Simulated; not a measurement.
# Phonons of Zn-W-Zn stack of (100) layers, part 2 of 3

Question: is the lattice of Zn-W-Zn stack of (100) layers stable, and if so, what are its coupling constant and resistivity?

DFT PBE, scalar-relativistic, plane waves, PAW.

So far: Set-up; Relaxation.

### Step 3. Tight relaxation

No force is left; the cell is relaxed once more with another smearing and tight thresholds.

Contents of input.yaml:

```yaml
crystal:
  lattice:
    - [2.622096989, 0.0, 0.0]
    - [0.0, 2.622096989, 0.0]
    - [0.0, 0.0, 31.762700784]
  atoms:
    - { symbol: Zn, position: [0.0, 0.0, 0.168654414] }
    - { symbol: W, position: [0.5, 0.5, 0.2358324329] }
    - { symbol: Zn, position: [0.0, 0.0, 0.3030104517] }
  periodic: [true, true, false]
kpoints:
  mp_grid: { grid: [12, 12, 1] }
hamiltonian:
  xc: pbe
scf:
  occupations: { method: methfessel_paxton, width: 0.2 }
output:
  forces: true
  stress: true
  eigenvalues: true
  write_density: true
  write_potential: true
  elf: true
  volumetric_format: npy
relax:
  adjacent_minimum: "off"
  f_tol: 0.001
  max_steps: 60
  cell: { stress_2d_tol: 0.002 }
```

Launch:

```
dft run input.yaml --threads 4 --pin off --max-ram 16384MiB --backend cpu --events-out ev --progress --plain --runs-dir out
```

Numbers of over 12 decimals in the logs are rounded to 6 here.

Log:

```text
[the first part of the log is left out]
  E_vxc        = -342.062776  (∫ρ·V_xc dr)
  E_paw        = -12212.672014  (= ΣΔE_a)
  E_vpaw       = -909.229889  (= ΣTr[D̂ρ^β])
  E_aug_tail   = -0.000806  (compensation charges beyond the density's cutoff)
  E_ewald      = 51998.452990
  E_smearing   = -0.002053  (= −TS)
  E_closure    = -0.000000  (closes the sum)
  Σ components = -17021.348360   (vs F -17021.348360, Δ=0.00e0)
--- Forces (eV/Å), atoms counted from 1 ---
  atom   1  Zn     0.00000000     0.00000000     0.00043181
  atom   2  W      0.00000000     0.00000000     0.00000000
  atom   3  Zn     0.00000000     0.00000000    -0.00043181
  max |Σ_I F_I| component: 2.52e-29 eV/Å
--- 2D stress c σ (N/m, compression-positive) ---
       -0.000840       0.000000       0.000000
        0.000000      -0.000840       0.000000
        0.000000       0.000000       0.000000
  P = ½ c Tr σ = -0.0008 N/m
--- Band table (eV; the first three rows and the last of 28) ---
[...]
--- Relaxed structure (5 steps of the walk, 5 accepted, 1 SCFs on fresh bases) ---
[...]
cell:  # Å, volume = 222.6768 Å³
    - [2.647761, 0.0, 0.0]
    - [0.0, 2.647761, 0.0]
    - [0.0, 0.0, 31.762700784]
  atoms:
    - { symbol: Zn, position: [0, 0, 0.170109] }
    - { symbol: W, position: [0.5, 0.5, 0.235832] }
    - { symbol: Zn, position: [0, 0, 0.301556] }
```

Elapsed: 22 s, on 4 threads of Arm Neoverse V1, shared host; peak memory 0.61 GiB.

Relaxation path:

| step | energy less that of the first step (eV) | largest force component (eV/Å) | volume (Å³) |
| --- | --- | --- | --- |
| 1 | 0.0000 | 0.0827 | 218.38 |
| 2 | -0.0064 | 0.0152 | 220.61 |
| 3 | -0.0065 | 0.0438 | 224.05 |
| 4 | -0.0077 | 0.0024 | 222.72 |
| 5 | -0.0077 | 0.0003 | 222.68 |
| 6 | -0.0082 | 0.0004 | 222.68 |

The log counts 1 steps on a newly chosen plane-wave basis, not all of them marked here; energy and pressure can jump at such steps.

| cell as run | before | after | change |
| --- | --- | --- | --- |
| a (Å) | 2.622 | 2.648 | +1.0 % |
| b (Å) | 2.622 | 2.648 | +1.0 % |

The atoms that moved most (Å, along periodic axes as changes of fractional coordinates times the final cell, across vacuum about the mean position):

| atom | dx | dy | dz | length |
| --- | --- | --- | --- | --- |
| Zn1 | 0.000 | 0.000 | 0.046 | 0.046 |
| Zn3 | 0.000 | 0.000 | -0.046 | 0.046 |

The relaxed structure:

```cif
data_structure
_symmetry_space_group_name_H-M 'P 1'
_symmetry_Int_Tables_number 1
_cell_length_a 2.6478
_cell_length_b 2.6478
_cell_length_c 31.7627
_cell_angle_alpha 90.000
_cell_angle_beta 90.000
_cell_angle_gamma 90.000
_cell_volume 222.68
loop_
_atom_site_label
_atom_site_type_symbol
_atom_site_fract_x
_atom_site_fract_y
_atom_site_fract_z
_atom_site_occupancy
Zn1 Zn 0.00000 0.00000 0.17011 1
W2 W 0.50000 0.50000 0.23583 1
Zn3 Zn 0.00000 0.00000 0.30156 1
```

Valence density in the ca plane at fractional y = 0.000, with atoms of Zn within 0.2 Å of it. It is the smooth field of the valence electrons, not physical close to the nuclei.

Ten steps, logarithmic in the rise over the least value, from '0' (0 e/Å³) to '9' (34 e/Å³), each cell a mean:
```
00000000000014785211111126873100000000000000
00000000000002442111111113431000000000000000
00000000000001111111111111111000000000000000
00000000000000111111111111110000000000000000
00000000000000111111111111110000000000000000
00000000000001232111111112321000000000000000
00000000000013674111111125752000000000000000
00000000000014996211111127983100000000000000
```
Columns run along c (16.0 Å, from fractional 0.00 to 0.50 of the cell), rows up along a (2.6 Å). Atoms in or near the plane, at fractional coordinates: Zn at (0.17, 0.00), Zn at (0.30, 0.00).

Electrostatic potential energy in the ca plane at fractional y = 0.000, with atoms of Zn within 0.2 Å of it. With pseudopotentials it is smooth inside the atoms' cores, unlike the true potential.

Ten even steps from '0' (-44 eV) to '9' (0 eV), each cell a mean:
```
99999999999972001689999841003799999999999999
99999999999985224788888873126899999999999999
99999999999998667888888887668999999999999999
99999999999999888988778998889999999999999999
99999999999998878988888888788999999999999999
99999999999986435888888875347899999999999999
99999999999973002689999851014899999999999999
99999999999961000589999840002799999999999999
```
Columns run along c (16.0 Å, from fractional 0.00 to 0.50 of the cell; values clipped at the 3rd and 97th percentile), rows up along a (2.6 Å). Atoms in or near the plane, at fractional coordinates: Zn at (0.17, 0.00), Zn at (0.30, 0.00).

ELF in the ca plane at fractional y = 0.000, with atoms of Zn within 0.2 Å of it. It is the smooth field of the valence electrons, not physical close to the nuclei.

Ten even steps from '0' (0.00) to '9' (0.46), each cell a mean:
```
00000001234432001468998631003344310000000000
00000001234543213588888753123454310000000000
00000001235654445799889975444565310000000000
00000001235776667999999997667765310000000000
00000001235665556899999985555665310000000000
00000001235544334688888854334454310000000000
00000001234432002478888641013444310000000000
00000001234431000469998530002344310000000000
```
Columns run along c (16.0 Å, from fractional 0.00 to 0.50 of the cell), rows up along a (2.6 Å). Atoms in or near the plane, at fractional coordinates: Zn at (0.17, 0.00), Zn at (0.30, 0.00).

The relaxation ends with a largest force component of 4.3e-4 eV/Å.

### Step 4. Lattice stability: q 2×2×1, k 6×6×1

Before any scattering is computed, the phonons show whether the structure is a minimum.

Contents of input.yaml:

```yaml
crystal:
  lattice:
    - [2.6477607785, 0.0, 0.0]
    - [0.0, 2.6477607785, 0.0]
    - [0.0, 0.0, 31.762700784]
  atoms:
    - { symbol: Zn, position: [0.0, 0.0, 0.1701092678] }
    - { symbol: W, position: [0.5, 0.5, 0.2358324329] }
    - { symbol: Zn, position: [0.0, 0.0, 0.3015555979] }
  periodic: [true, true, false]
kpoints:
  mp_grid: { grid: [6, 6, 1] }
hamiltonian:
  xc: pbe
scf:
  occupations: { method: methfessel_paxton, width: 0.2 }
output:
  eigenvalues: true
phonons:
  method: dfpt
  qmesh: [2, 2, 1]
  temperatures: { t_max: 1000, t_step: 50 }
  qpath:
    path: [[0.0, 0.0, 0.0], [0.0, 0.5, 0.0], [0.5, 0.5, 0.0], [0.0, 0.0, 0.0]]
    npoints: 10
```

Log:

```text
Warning: crystal.symmetry: narrowed to the stabiliser of the run's FFT grids — unitary ops 16 → 8. A phonons.method: dfpt run fills in the rows of the dynamical matrix that it does not solve by its symmetry operations, which is exact only for operations that map its FFT grids onto themselves: filled in by any other, the frequencies could depend on the order in which like atoms are typed, or, by more than the grids' own error, on where the crystal sits among the grids' points. Excluded: 8 operations. The run can therefore solve more perturbations, solve them on more k-points, or both, and cost more. [rest of the remark cut]
[...]
Crystal: 3 atoms, lattice volume = 222.677 Å³
Basis set: ecut = 420 eV, 4375 PW (Γ), exchange–correlation on 36×36×432 points (8 copies of the dense FFT grid, shifted against one another)
Bands: 23, of which v1, the nominal top of the filled ones, is band 19 counted from 1 (18 counted from 0)
Symmetry: 16 space group operations
k-points: 10 of 36 (irreducible under 8 space group operations)
[...]
SCF iter   1: F=—  HF=-17021.439244 eV  |F-HF|=—  |Δ(HF+E_count)|=         —  Δρ=2.05e-3  dr2=7.98e-3  ethr=1.77e-3  ⟨swp⟩=14.9  Hψ=2049  notcnv=0
[...]
SCF iter  11: F=-17021.440733 eV  HF=-17021.440733 eV  |F-HF|=1.27e-10  |Δ(HF+E_count)|=  2.76e-10  S|Δr|=    0.00e0  Δρ=1.35e-8  dr2=5.14e-13  ethr=1.00e-12  ⟨swp⟩=13.6  Hψ=2002  notcnv=0
SCF 1 converged in 11 iterations: F = -17021.440733 eV  dr2 = 5.14e-13
[...]
phonons: the bands overlap, so this run is a metal and interpolates without the dipole-dipole term. If the crystal is really an insulator or semiconductor, its LO-TO splitting is missing
NSCF: frozen V_eff on 10 k-points
WARN: eigensolver did not converge (k=0): 1 band(s) unlocked after 2 eigensolves, warm-restarted (20 sweeps on the last) at ethr=1.21e-12 eV (storage-precision floor; scheduled 1.00e-12 eV) (lowest unlocked band 22, counted from 0; max residual 1.89e-3 eV among the unlocked bands, 1.89e-3 eV over every band; other slots of this pass that fall short are told together in one closing line; warning suppressed until the next SCF loop or pass starts)
WARN: eigensolver did not converge in 3 slots of this pass, the one above among them; of largest residual over every band (k=0): 1 band(s) unlocked (lowest unlocked band 22, counted from 0; max residual 1.89e-3 eV among the unlocked bands, 1.89e-3 eV over every band); of lowest unlocked band (k=0): band 22
[...]
DFPT response loops at q = (0, 0, 0) (fractional): preconditioner auto → none (partly filled bands, converged f_vac=0.737); β = 0.50; Broyden in place of MSR1
[...]
SCF converged after 11 iterations
Stability not checked: this state was not tested for a lower state beside it, because cold or Methfessel-Paxton smearing, or corrected tetrahedra, fill the levels in a way that the test cannot read (fill_not_monotonic; see scf.lower_state_search)
Free energy (F): -17021.440733 eV
[...]
Internal energy: -17021.430063 eV  (E = F + TS)
E sigma→0 (E₀):  -17021.438066 eV
Entropy (-TS):   -0.010671 eV (-3.557 meV/atom)
Fermi energy:    -4.591820 eV
[...]
--- Band table (eV; the first three rows and the last of 10) ---
  k-point 0: bands = [... 15 lower, -11.2923, -9.3150, -8.5995, -5.6437, -4.9869, -2.4820, -2.4820, -0.5368]
  k-point 1: bands = [... 15 lower, -11.1560, -8.8310, -7.7096, -5.5034, -5.0864, -2.4374, -2.2947, -1.2070]
  k-point 2: bands = [... 15 lower, -10.2115, -8.0467, -6.4132, -5.6753, -3.9733, -2.9553, -2.0271, -1.9009]
  k-point 9: bands = [... 15 lower, -7.1459, -7.1459, -3.8709, -2.7580, -2.7580, -0.8723, 0.3653, 0.3653]
--- Phonons (Γ-DFPT): 6 representative perturbations + reference (Σ response iterations 26) ---
  ASR residual: 3.572e-5 → 0.000e0 eV/Å²; symmetrization residual: 2.527e-5 eV/Å²
  The last average, over the group as it would stand without the narrowing to the FFT grids, took up to 2.079e-6 eV/Å² of the zone centre's force constants
  ASR residual per site (eV/Å²): 2.55e-5 3.57e-5 3.51e-5
  Γ frequencies (cm⁻¹): 0.00 0.00 0.00 89.56 89.56 107.94 107.94 145.58 178.13
--- Phonons (arbitrary-q DFPT): 3 irreducible q on the 2×2×1 mesh ---
  q = [0.0000, 0.0000, 0.0000] (star 1, of the zone-centre solve; hermiticity 5.67e-6, symmetrization 4.61e-13, taken by the last average 2.33e-7): -0.00 0.00 0.00 89.56 89.56 107.94 107.94 145.58 178.13
  q = [0.0000, -0.5000, 0.0000] (star 2, 9 solved perturbations on 16 of 36 k-point pairs; hermiticity 1.20e-6, symmetrization 4.74e-10, taken by the last average 3.38e-7): 58.10 75.93 79.41 106.49 129.17 143.69 175.97 204.52 213.19
  q = [-0.5000, -0.5000, 0.0000] (star 1, 6 solved perturbations in 78 linear systems a pass and spin channel, the states on 16 of 36 k-point pairs; hermiticity 2.64e-7, symmetrization 4.13e-10, taken by the last average 6.10e-7): 143.81 146.76 158.63 158.63 171.91 171.91 172.77 193.81 193.81
  sum rule: each row above includes the acoustic sum rule's correction from the zone centre's row sums; it moved no ω² by more than (0.38 cm⁻¹)²
  mesh force constants: q→R imaginary residual 7.32e-18; ASR residual 3.572e-5 → 0.000e0 eV/Å²; symmetrization residual 1.421e-14 eV/Å²
  interpolated dispersion: 31 rows × 9 modes
  density of states and harmonic sums: on the 24×24×1 q-mesh, interpolated from the force constants of a 2×2×1 supercell (no non-analytic term)
  largest difference from the sums on the solved wave vectors: F 1.44e-1 eV, S 2.08e-4 and C_V 6.42e-5 eV/K
  zero-point energy: 0.074749 eV/cell   skipped modes (ω ≤ 0): 3   left out of the sums: 5.79e-4 of the cell's modes: C_V's classical limit lies that fraction below 3 k_B per atom; for a crystal, a wire or a layer, F and S can be off by more, and a phonons.interpolated_qmesh denser along its periods is the remedy for the sampling
```

Elapsed: 55 s, on 4 threads; peak memory 0.8 GiB; 3.4 min of CPU time.

This step gave:

```yaml
zero_point_energy: 0.07475 eV/cell
share_of_imaginary_modes_in_the_plain_interpolation_between_solved_wavevectors: 0
highest_frequency_solved_or_plainly_interpolated: 213.2 cm⁻¹
```

Solved on the 2×2×1 mesh alone; all other wavevectors are interpolated. Phonon branches along the path, in cm⁻¹:

| point | branch 1 | branch 2 | branch 3 | branch 4 | branch 5 | branch 6 | branch 7 | branch 8 | branch 9 |
| --- | --- | --- | --- | --- | --- | --- | --- | --- | --- |
| Γ | 0 | 0 | 0 | 90 | 90 | 108 | 108 | 146 | 178 |
| halfway | 33 | 74 | 83 | 98 | 98 | 138 | 145 | 173 | 187 |
| X | 58 | 76 | 79 | 106 | 129 | 144 | 176 | 204 | 213 |
| halfway | 120 | 131 | 133 | 135 | 143 | 144 | 177 | 198 | 201 |
| M | 144 | 147 | 159 | 159 | 172 | 172 | 173 | 194 | 194 |
| halfway | 97 | 101 | 113 | 135 | 141 | 141 | 156 | 170 | 186 |
| Γ | 0 | 0 | 0 | 90 | 90 | 108 | 108 | 146 | 178 |

The phonon branches as a text plot (rows in cm⁻¹):

```
    209 |            ************
    200 |           ***** **********
    191 |       *****               ****************
    182 |*******  **              *******  *******  *************
    173 |       **     ***********     ******     *****
    164 |      *    ***               ***  *********   **
    155 |    **     *               *******************  *****
    147 |****   **** ************************   ****   **     ***
    138 |      ***            ****  ***      *****  *****
    129 |      *       ******* *****            ****   ****
    120 |    **      **       ****              ****   *******
    111 |****             **** **                 *****  ********
    102 |  ***************    *                     ***    ***
     93 |**       ***       ***                     *****     ***
     84 |  ********* **** **                           **
     76 |       **  **********                         ****
     67 |    **           **
     58 |      *       ***                               **
     49 |  **       ***                                    ***
     40 |    **   **
     31 |       **                                         ***
     22 | ******                                              **
     13 | ***                                                 **
      4 |**                                                     *
         Γ               X               M                      Γ
```

Lowest modes at the softest wavevector of the mesh. The modes at q = (0.500, 0.000, 0.000) (shares of kinetic energy by element, %):

| mode | frequency (cm⁻¹) | Zn % | W % |
| --- | --- | --- | --- |
| 1 | 58.1 | 0 | 100 |
| 2 | 75.9 | 100 | 0 |
| 3 | 79.4 | 100 | 0 |
| 4 | 106.5 | 76 | 24 |
| 5 | 129.2 | 33 | 67 |
| 6 | 143.7 | 100 | 0 |

Displacements in mode 1 (58.1 cm⁻¹), the largest set to 1, in the home cell:
```
Zn1 0.00 0.00 0.00
W2  0.00 1.00 0.00
Zn3 0.00 0.00 0.00
```

Displacements in mode 3 (79.4 cm⁻¹), the largest set to 1, in the home cell:
```
Zn1 0.00 1.00 0.00
W2  0.00 0.00 0.00
Zn3 0.00 1.00 0.00
```

The modes has structure finer than the step of the table below, so its rows give means over 10 cm⁻¹, whole bins alone (the curve runs from -10 to 229 cm⁻¹). Peaks (cm⁻¹: height): W 69.7: 0.0145, 108.9: 0.0286, 149.5: 0.0177, 191.6: 0.0427; Zn 89.3: 0.0457, 108.9: 0.0574, 148.0: 0.105, 175.1: 0.0406.

Phonopy on the run's constants, 21x21x1 mesh, Gaussian sigma 2.0 cm⁻¹. Table of modes by wavenumber; means over each step; values in 1/cm⁻¹/cell:

| wavenumber (cm⁻¹) | W | Zn |
| --- | --- | --- |
| 0 | 5.5e-4 | 3.9e-4 |
| 10 | 0.00181 | 0.00133 |
| 20 | 0.00336 | 0.00251 |
| 30 | 0.00492 | 0.00343 |
| 40 | 0.00591 | 0.00415 |
| 50 | 0.0101 | 0.00609 |
| 60 | 0.00998 | 0.00435 |
| 70 | 0.0120 | 0.00853 |
| 80 | 0.00988 | 0.0243 |
| 90 | 0.0155 | 0.0392 |
| 100 | 0.0183 | 0.0428 |
| 110 | 0.0243 | 0.0532 |
| 120 | 0.0174 | 0.0442 |
| 130 | 0.0173 | 0.0473 |
| 140 | 0.0117 | 0.0648 |
| 150 | 0.0151 | 0.0863 |
| 160 | 0.0105 | 0.0403 |
| 170 | 0.00910 | 0.0344 |
| 180 | 0.0271 | 0.0344 |
| 190 | 0.0413 | 0.0284 |
| 200 | 0.0272 | 0.0194 |
| 210 | 0.00633 | 0.00987 |
| 220 | 1.5e-4 | 3.0e-4 |

No LO-TO term; unit eigenvectors of the mass-weighted matrix. Modes at Γ, with each element's share of the kinetic energy:

| mode | frequency (cm⁻¹) | symmetry | Zn % | W % |
| --- | --- | --- | --- | --- |
| 1 | 0.0 | unnamed | 42 | 58 |
| 2 | 0.0 | unnamed | 42 | 58 |
| 3 | 0.0 | unnamed | 42 | 58 |
| 4 | 89.6 | Eg | 100 | 0 |
| 5 | 89.6 | Eg | 100 | 0 |
| 6 | 107.9 | Eu | 58 | 42 |
| 7 | 107.9 | Eu | 58 | 42 |
| 8 | 145.6 | A1g | 100 | 0 |
| 9 | 178.1 | A2u | 58 | 42 |

Displacements in mode 4 (89.6 cm⁻¹), the largest set to 1:
```
Zn1  1.00 -0.17  0.00
W2   0.00  0.00  0.00
Zn3 -1.00  0.17  0.00
```

Displacements in mode 9 (178.1 cm⁻¹), the largest set to 1:
```
Zn1  0.00  0.00 -1.00
W2   0.00  0.00  0.71
Zn3  0.00  0.00 -1.00
```

Among the solved wavevectors the lowest mode, translations apart, is 58.1 cm⁻¹, so these are real on this k mesh.

(Part 2 of 3 ends here.)

[Logs are printed without paths, hosts, clocks, repeated set-up lines and the standing remarks that a program may print on its own settings, such as how far it seeks lower states.]

[Hosts, paths, dates, database ids (printed as entryN), source tags and the programs' standing remarks are cut or masked in the printed files.]
